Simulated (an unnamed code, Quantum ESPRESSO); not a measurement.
# Hf3VO8 in the doped fluorite structure: how far a computed U hangs on its recipe

Linear response gives U from how a shell's filling answers a small shift of its potential. The runs below do this for Hf3VO8 in the doped fluorite structure.

Main program and level: Quantum ESPRESSO 7.5; functionals named at each step; plane waves, U on orthogonalised atomic orbitals unless named otherwise, collinear spin, no spin–orbit coupling.

## Step 1: The structure

It takes space group Pm-3m (No. 221, cubic). The conventional cell has a = 4.970 Å, b = 4.970 Å, c = 4.970 Å, α = 90.00°, β = 90.00°, γ = 90.00°. Nearest to V lie 8 O at 2.11 Å. Nearest to Hf lie 8 O at 2.17 Å. Nearest to O lie 1 V at 2.11 Å and 3 Hf at 2.17 Å. doped fluorite prototype, lattice typed by the model. Farther neighbours and most contacts between anions are not listed.

This cell was built for the study (doped fluorite prototype, lattice typed by the model), not taken from an experiment.

The cell was relaxed beforehand in the unnamed code under PBEsol, from parallel moments.

## Step 2: The reference order

The response depends on the magnetic state, so a state is chosen first, with a typed U.

One start converged, under PBEsol with U = 2.7 eV on Hf d and U = 2.88 eV on V d, ortho-atomic projectors, Quantum ESPRESSO with GBRV potentials.

The input, pw.in:

```
&control
  calculation = 'scf'
  prefix = 'pw'
  outdir = './tmp/'
  pseudo_dir = './pseudo/'
  verbosity = 'low'
/
&system
  ibrav = 0
  nat = 12
  ntyp = 3
  ecutwfc = 45
  ecutrho = 360
  nbnd = 61
  occupations = 'smearing'
  smearing = 'fd'
  degauss = 0.00367493
  nspin = 2
  starting_magnetization(2) = 0.1538
/
&electrons
  conv_thr = 3.0e-08
  electron_maxstep = 120
  mixing_beta = 0.3
  mixing_mode = 'plain'
/
ATOMIC_SPECIES
  Hf 178.4900 Hf.upf
  V 50.9415 V.upf
  O 15.9990 O.upf
CELL_PARAMETERS angstrom
  4.97016572 0.00000000 0.00000000
  0.00000000 4.97016572 0.00000000
  0.00000000 0.00000000 4.97016572
ATOMIC_POSITIONS crystal
  Hf 0.00000000 0.50000000 0.50000000
  Hf 0.50000000 0.00000000 0.50000000
  Hf 0.50000000 0.50000000 0.00000000
  V 0.00000000 0.00000000 0.00000000
  O 0.24504685 0.24504685 0.24504685
  O 0.75495315 0.75495315 0.24504685
  O 0.75495315 0.24504685 0.75495315
  O 0.24504685 0.75495315 0.75495315
  O 0.24504685 0.24504685 0.75495315
  O 0.75495315 0.75495315 0.75495315
  O 0.24504685 0.75495315 0.24504685
  O 0.75495315 0.24504685 0.24504685
K_POINTS automatic
  4 4 4 0 0 0
HUBBARD {ortho-atomic}
U Hf-5d 2.7
U V-3d 2.88
```

On the command line:

```bash
$ OMP_NUM_THREADS=1 mpirun -n 16 pw.x -nk 16 -in pw.in > pw.out
```

The program printed:

```text
Program PWSCF v.7.5 starts
[...]
unit-cell volume          =     828.5319 (a.u.)^3
     number of atoms/cell      =           12
[...]
number of electrons       =        97.00
     number of Kohn-Sham states=           61
     kinetic-energy cutoff     =      45.0000  Ry
     charge density cutoff     =     360.0000  Ry
     scf convergence threshold =      3.0E-08
[...]
Exchange-correlation= SLA  PW   PSX  PSC
[...]
Hubbard projectors: ortho-atomic
     Hubbard parameters of DFT+U (Dudarev formulation) in eV:
[...]
atomic species   magnetization
[...]
48 Sym. Ops., with inversion, found
[...]
number of k points=    10  Fermi-Dirac smearing, width (Ry)=  0.0037
[...]
Number of occupied Hubbard levels =    9.0000
     Atomic wfc used for Hubbard projectors are orthogonalized
[...]
iteration #  1     ecut=    45.00 Ry     beta= 0.30
[...]
Number of occupied Hubbard levels =    4.9537
[...]
total energy              =    -878.12220737 Ry
     estimated scf accuracy    <       9.83128082 Ry
     total magnetization       =     0.10 Bohr mag/cell
     absolute magnetization    =     0.25 Bohr mag/cell
     iteration #  2     ecut=    45.00 Ry     beta= 0.30
[...]
total energy              =    -879.16726783 Ry
     estimated scf accuracy    <       1.65309917 Ry
[...]
------ SPIN DOWN ----------
[...]
k = 0.0000 0.0000-0.5000 (  4220 PWs)   bands (ev):
[...]
k = 0.0000 0.2500 0.2500 (  4214 PWs)   bands (ev):
[...]
k = 0.0000 0.2500-0.5000 (  4216 PWs)   bands (ev):
[...]
k = 0.0000-0.5000-0.5000 (  4260 PWs)   bands (ev):
[...]
k = 0.2500 0.2500 0.2500 (  4212 PWs)   bands (ev):
[...]
k = 0.2500 0.2500-0.5000 (  4238 PWs)   bands (ev):
[...]
k = 0.2500-0.5000-0.5000 (  4216 PWs)   bands (ev):
[...]
18.5075  18.5075  18.5914  20.1306  20.7719
          k =-0.5000-0.5000-0.5000 (  4224 PWs)   bands (ev):
[...]
10.4584  10.4584  10.4584  10.5985  10.5985  10.5985  10.8351  10.8351
    15.8112  15.8112  16.0130  16.0130  16.0130  18.1444  18.1444  18.1444
    18.5250  18.5250  18.5250  20.4740  20.7370
     the Fermi energy is    12.6864 ev
!    total energy              =    -879.36689152 Ry
     estimated scf accuracy    <       0.00000002 Ry
     smearing contrib. (-TS)   =      -0.00263016 Ry
     internal energy E=F+TS    =    -879.36426136 Ry
     The total energy is F=E-TS. E is the sum of the following terms:
     one-electron contribution =    -137.96352066 Ry
     hartree contribution      =     128.55066657 Ry
     xc contribution           =    -303.65411183 Ry
     ewald contribution        =    -566.90879735 Ry
     Hubbard energy            =       0.61150192 Ry
     total magnetization       =     1.06 Bohr mag/cell
     absolute magnetization    =     1.90 Bohr mag/cell
     convergence has been achieved in  17 iterations
=------------------------------------------------------------------------------=
   JOB DONE.
=------------------------------------------------------------------------------=
```

Wall time 68 s (16 MPI ranks of Arm Neoverse N1, shared host); peak memory 2.7 GiB.

Spin moment in the sphere by atom:

| atom | spin moment in the sphere (μB) |
| --- | --- |
| V1 | 1.17 |
| Hf2 | 0.00 |
| Hf3 | 0.00 |
| Hf4 | 0.00 |
| O5 | -0.05 |
| O6 | -0.05 |
| O7 | -0.05 |
| O8 | -0.05 |
| O9 | -0.05 |
| O10 | -0.05 |
| O11 | -0.05 |
| O12 | -0.05 |

## Step 3: Reference state for the response (PBEsol, q = 0 alone, QE, GBRV)

The response needs a tightly converged ground state with the Hubbard machinery on and a vanishing or chosen U.

The potential files are GBRV's for PBEsol; pw.x takes the functional from them.

pw.in: that of step 2 with these lines changed.

```diff
@@ -14,2 +14,3 @@
   nbnd = 61
+  force_symmorphic = .true.
   occupations = 'smearing'
@@ -18,6 +19,6 @@
   nspin = 2
-  starting_magnetization(2) = 0.1538
+  starting_magnetization(2) = 0.1000
 /
 &electrons
-  conv_thr = 3.0e-08
+  conv_thr = 3.0e-11
   electron_maxstep = 120
@@ -50,3 +51,3 @@
 HUBBARD {ortho-atomic}
-U Hf-5d 2.7
-U V-3d 2.88
+U Hf-5d 1e-08
+U V-3d 1e-08
```

The program printed:

```text
[banner, memory and clock lines left out]
Program PWSCF v.7.5 starts
[...]
unit-cell volume          =     828.5319 (a.u.)^3
     number of atoms/cell      =           12
[...]
number of electrons       =        97.00
     number of Kohn-Sham states=           61
     kinetic-energy cutoff     =      45.0000  Ry
     charge density cutoff     =     360.0000  Ry
     scf convergence threshold =      3.0E-11
[...]
Exchange-correlation= SLA  PW   PSX  PSC
[...]
Hubbard projectors: ortho-atomic
     Hubbard parameters of DFT+U (Dudarev formulation) in eV:
[...]
atomic species   magnetization
[...]
48 Sym. Ops., with inversion, found
[...]
number of k points=    10  Fermi-Dirac smearing, width (Ry)=  0.0037
[...]
Number of occupied Hubbard levels =    9.0000
     Atomic wfc used for Hubbard projectors are orthogonalized
[...]
iteration #  1     ecut=    45.00 Ry     beta= 0.30
[...]
Number of occupied Hubbard levels =    5.3516
[...]
total energy              =    -878.69166915 Ry
     estimated scf accuracy    <       9.52426498 Ry
     total magnetization       =     0.03 Bohr mag/cell
     absolute magnetization    =     0.10 Bohr mag/cell
     iteration #  2     ecut=    45.00 Ry     beta= 0.30
[...]
total energy              =    -879.12845885 Ry
     estimated scf accuracy    <       4.41067369 Ry
[...]
k = 0.2500-0.5000-0.5000 (  4216 PWs)   bands (ev):
[...]
k =-0.5000-0.5000-0.5000 (  4224 PWs)   bands (ev):
[...]
------ SPIN DOWN ----------
[...]
k = 0.0000 0.0000-0.5000 (  4220 PWs)   bands (ev):
[...]
k = 0.0000 0.2500 0.2500 (  4214 PWs)   bands (ev):
[...]
k = 0.0000 0.2500-0.5000 (  4216 PWs)   bands (ev):
[...]
k = 0.0000-0.5000-0.5000 (  4260 PWs)   bands (ev):
[...]
k = 0.2500 0.2500 0.2500 (  4212 PWs)   bands (ev):
[...]
k = 0.2500 0.2500-0.5000 (  4238 PWs)   bands (ev):
[...]
k = 0.2500-0.5000-0.5000 (  4216 PWs)   bands (ev):
[...]
17.7260  17.7260  17.8421  19.7975  20.3891
          k =-0.5000-0.5000-0.5000 (  4224 PWs)   bands (ev):
[...]
10.3265  10.3265  10.3265  10.4759  10.4759  10.4759  10.7230  10.7230
    14.3736  14.3736  15.1454  15.1454  15.1454  17.3005  17.3005  17.3005
    17.7638  17.7638  17.7638  20.0447  20.6983
     the Fermi energy is    13.1180 ev
!    total energy              =    -880.00296169 Ry
     estimated scf accuracy    <          7.3E-12 Ry
     smearing contrib. (-TS)   =      -0.00250402 Ry
     internal energy E=F+TS    =    -880.00045767 Ry
     The total energy is F=E-TS. E is the sum of the following terms:
     one-electron contribution =    -137.89065319 Ry
     hartree contribution      =     128.37033656 Ry
     xc contribution           =    -303.57134369 Ry
     ewald contribution        =    -566.90879735 Ry
     Hubbard energy            =       0.00000000 Ry
     total magnetization       =     1.00 Bohr mag/cell
     absolute magnetization    =     1.34 Bohr mag/cell
     convergence has been achieved in  18 iterations
```

Wall time 75 s (16 MPI ranks); peak memory 2.7 GiB.

Numbers from this step:

```yaml
magnetization: 1 μB
final_state: ferromagnetic
largest_moment: 0.933 μB
```

The largest moment is 0.93 μB here against 1.17 μB in the state chosen above, so the response is measured on a state that differs from it.

## Step 4: PBEsol, q = 0 alone, QE, GBRV

The cheapest recipe shifts the site in the one cell. hp.x does this by perturbation theory on a saved ground state with a vanishing U.

The input, hp.in:

```
&inputhp
  prefix = 'pw'
  outdir = './tmp/'
  nq1 = 1, nq2 = 1, nq3 = 1
  conv_thr_chi = 1.0e-06
  iverbosity = 2
/
```

On the command line:

```bash
$ OMP_NUM_THREADS=1 mpirun -n 16 hp.x -nk 16 -in hp.in > hp.out
```

The program printed:

```text
[banner, memory and clock lines left out]
Program HP v.7.5 starts
[...]
Calculation of Hubbard parameters using the HP code based on DFPT
[...]
Exchange-correlation= PBESOL
[...]
unit-cell volume          =      828.5319 (a.u.)^3
     number of atoms/cell      =            12
[...]
Input Hubbard parameters (in eV):
[...]
The grid of q-points ( 1, 1, 1)  (  1 q-points ) :
[...]
Calculation for q #   1 = (   0.0000000   0.0000000   0.0000000 )
[...]
unit-cell volume          =     828.5319 (a.u.)^3
     number of atoms/cell      =           12
[...]
number of electrons       =        97.00
     number of Kohn-Sham states=           61
     kinetic-energy cutoff     =      45.0000  Ry
     charge density cutoff     =     360.0000  Ry
     Exchange-correlation= PBESOL
[...]
Hubbard projectors: ortho-atomic
     Hubbard parameters of DFT+U (Dudarev formulation) in eV:
[...]
atomic species   magnetization
[...]
16 Sym. Ops., with inversion, found
[...]
number of k points=    18  Fermi-Dirac smearing, width (Ry)=  0.0037
[...]
Number of occupied Hubbard levels =    8.9607
     Atomic wfc used for Hubbard projectors are orthogonalized
[...]
G cutoff =  804.4188  (  95577 G-vectors)     FFT grid: ( 60, 60, 60)
     G cutoff =  402.2094  (  33833 G-vectors)  smooth grid: ( 45, 45, 45)
[...]
Atomic wfc used for the projector on the Hubbard manifold are orthogonalized
[...]
atom #  4   q point #   1   iter #   1
[...]
chi:   1   0.0080805126
      chi:   2   0.0080805126
      chi:   3   0.0080805126
      chi:   4  -0.5360330604
[...]
atom #  4   q point #   1   iter #   2
[...]
chi:   1  -0.0062961134   residue:    0.0143766260
      chi:   2  -0.0062961134   residue:    0.0143766260
      chi:   3  -0.0062961134   residue:    0.0143766260
      chi:   4   0.3708175289   residue:    0.9068505892
[...]
atom #  4   q point #   1   iter #   3
[...]
chi:   1   0.0013790238   residue:    0.0076751371
      chi:   2   0.0013790238   residue:    0.0076751371
[...]
atom #  4   q point #   1   iter #   4
[...]
atom #  4   q point #   1   iter #   5
[...]
atom #  4   q point #   1   iter #   6
[...]
atom #  4   q point #   1   iter #  11
[...]
atom #  4   q point #   1   iter #  12
[...]
atom #  4   q point #   1   iter #  13
[...]
chi:   2   0.0010011673   residue:    0.0000000022
      chi:   3   0.0010011673   residue:    0.0000000022
      chi:   4  -0.1350919356   residue:    0.0000003257
[...]
CONVERGENCE HAS BEEN REACHED
[...]
q #   1 =  0.000000000   0.000000000   0.000000000
     Post-processing calculation of Hubbard parameters ...
[...]
```

The job ended after 14 min (16 MPI ranks; peak memory 4.2 GiB).

Bare and screened response, and U:

| site | electrons | χ₀ (1/eV) | χ (1/eV) | U (eV) |
| --- | --- | --- | --- | --- |
| Hf (site 1 of hp.x) | 1.923 | -0.2516 | -0.1453 | 2.91 |
| Hf (site 2 of hp.x) | 1.923 | -0.2516 | -0.1453 | 2.91 |
| Hf (site 3 of hp.x) | 1.923 | -0.2516 | -0.1453 | 2.91 |
| V (site 4 of hp.x) | 3.192 | -0.5360 | -0.1351 | 5.54 |

For Hf the on-site elements alone give 1/χ₀ − 1/χ = 2.91 eV, and the program reports 2.91 eV from the full matrices.

Hubbard_parameters.dat:

```text
=-------------------------------------------------------------------------------=

                                 Hubbard U parameters:

       site n.  type  label  spin  new_type  new_label  manifold  Hubbard U (eV)
         1        1   Hf       0      1         Hf         5d       2.9058
         2        1   Hf       0      1         Hf         5d       2.9058
         3        1   Hf       0      1         Hf         5d       2.9058
         4        2   V        1      2         V          3d       5.5351

  =-------------------------------------------------------------------------------=

          chi0 matrix :
   -0.251614    0.006014    0.006014    0.008081

    0.006014   -0.251614    0.006014    0.008081

    0.006014    0.006014   -0.251614    0.008081

    0.008081    0.008081    0.008081   -0.536033

          chi matrix :
   -0.145307    0.002628    0.002628    0.001001

    0.002628   -0.145307    0.002628    0.001001

    0.002628    0.002628   -0.145307    0.001001

    0.001001    0.001001    0.001001   -0.135092

        chi0^{-1} matrix :
   -3.981118   -0.099558   -0.099558   -0.063016

   -0.099558   -3.981118   -0.099558   -0.063016

   -0.099558   -0.099558   -3.981118   -0.063016

   -0.063016   -0.063016   -0.063016   -1.868406

        chi^{-1} matrix :
   -6.886962   -0.127217   -0.127217   -0.052933

   -0.127217   -6.886962   -0.127217   -0.052933

   -0.127217   -0.127217   -6.886962   -0.052933

   -0.052933   -0.052933   -0.052933   -7.403543

         Hubbard matrix :
    2.905844    0.027659    0.027659   -0.010082

    0.027659    2.905844    0.027659   -0.010082

    0.027659    0.027659    2.905844   -0.010082

   -0.010082   -0.010082   -0.010082    5.535137
```

U on Hf is 2.91 eV. All images of the site are shifted together here, so the value is not converged.

The response is measured on a state that is ferromagnetic, 0.9 μB.

## Step 5: SCF at the computed U (PBEsol+U (2.91/5.54 eV, computed), QE, GBRV)

A last run at the computed value shows what it does to the state.

pw.in: that of step 3 with these lines changed.

```diff
@@ -14,3 +14,2 @@
   nbnd = 61
-  force_symmorphic = .true.
   occupations = 'smearing'
@@ -22,3 +21,3 @@
 &electrons
-  conv_thr = 3.0e-11
+  conv_thr = 3.0e-08
   electron_maxstep = 120
@@ -51,3 +50,3 @@
 HUBBARD {ortho-atomic}
-U Hf-5d 1e-08
-U V-3d 1e-08
+U Hf-5d 2.91
+U V-3d 5.54
```

On the command line:

```bash
$ OMP_NUM_THREADS=1 mpirun -n 16 pw.x -nk 16 -in pw.in > pw.out
```

The program printed:

```text
[banner, memory and clock lines left out]
Program PWSCF v.7.5 starts
[...]
unit-cell volume          =     828.5319 (a.u.)^3
     number of atoms/cell      =           12
[...]
number of electrons       =        97.00
     number of Kohn-Sham states=           61
     kinetic-energy cutoff     =      45.0000  Ry
     charge density cutoff     =     360.0000  Ry
[...]
The total energy is F=E-TS. E is the sum of the following terms:
     one-electron contribution =    -138.21900562 Ry
     hartree contribution      =     129.04593570 Ry
     xc contribution           =    -303.78420082 Ry
     ewald contribution        =    -566.90879735 Ry
     Hubbard energy            =       0.66261572 Ry
     total magnetization       =     1.98 Bohr mag/cell
     absolute magnetization    =     2.27 Bohr mag/cell
     convergence has been achieved in  22 iterations
[key lines of the parts left out:]
!    total energy              =    -879.20462240 Ry
the Fermi energy is    12.2135 ev
```

It took 81 s on 16 MPI ranks; peak memory 2.7 GiB.

This step gave:

| Quantity | Value |
| --- | --- |
| magnetization | 1.98 μB |
| final state | ferromagnetic |
| largest moment | 1.66 μB |

## Step 6: Reference state for the response (PBEsol, q-mesh 2×2×2, with V, QE, GBRV)

The response needs a tightly converged ground state with the Hubbard machinery on and a vanishing or chosen U.

pw.in: that of step 5 with these lines changed.

```diff
@@ -14,2 +14,3 @@
   nbnd = 61
+  force_symmorphic = .true.
   occupations = 'smearing'
@@ -21,3 +22,3 @@
 &electrons
-  conv_thr = 3.0e-08
+  conv_thr = 3.0e-11
   electron_maxstep = 120
@@ -50,3 +51,13 @@
 HUBBARD {ortho-atomic}
-U Hf-5d 2.91
-U V-3d 5.54
+V Hf-5d Hf-5d 1 1 1e-08
+V Hf-5d Hf-5d 2 2 1e-08
+V Hf-5d Hf-5d 3 3 1e-08
+V V-3d V-3d 4 4 1e-08
+V O-2p O-2p 5 5 1e-08
+V O-2p O-2p 6 6 1e-08
+V O-2p O-2p 7 7 1e-08
+V O-2p O-2p 8 8 1e-08
+V O-2p O-2p 9 9 1e-08
+V O-2p O-2p 10 10 1e-08
+V O-2p O-2p 11 11 1e-08
+V O-2p O-2p 12 12 1e-08
```

The program printed:

```text
[banner, memory and clock lines left out]
Program PWSCF v.7.5 starts
[...]
unit-cell volume          =     828.5319 (a.u.)^3
     number of atoms/cell      =           12
[...]
number of electrons       =        97.00
     number of Kohn-Sham states=           61
     kinetic-energy cutoff     =      45.0000  Ry
     charge density cutoff     =     360.0000  Ry
     scf convergence threshold =      3.0E-11
[...]
estimated scf accuracy    <          7.3E-12 Ry
[...]
one-electron contribution =    -137.89065319 Ry
     hartree contribution      =     128.37033656 Ry
     xc contribution           =    -303.57134369 Ry
     ewald contribution        =    -566.90879735 Ry
     Hubbard energy            =       0.00000001 Ry
     total magnetization       =     1.00 Bohr mag/cell
     absolute magnetization    =     1.34 Bohr mag/cell
     convergence has been achieved in  18 iterations
[...]
[key lines of the parts left out:]
!    total energy              =    -880.00296168 Ry
```

Elapsed: 77 s, on 16 MPI ranks; peak memory 2.7 GiB.

This step gave:

```
magnetization  : 1 μB
final state    : ferromagnetic
largest moment : 0.933 μB
```

The largest moment is 0.93 μB here against 1.17 μB in the state chosen above, so the response is measured on a state that differs from it.

(Part 1 of 2 ends here.)

[Logs and program files are shortened in this print: banners, set-up blocks, solver, clock and traceback lines can be left out without a mark of their own.]

[Logs are printed without paths, hosts, clocks, repeated set-up lines and the standing remarks that a program may print on its own settings, such as how far it seeks lower states.]

[Hosts, paths, dates, database ids (printed as entryN), source tags and the programs' standing remarks are cut or masked in the printed files.]

[Where a cell is said to come from a database of computed structures, the database is the Materials Project.]
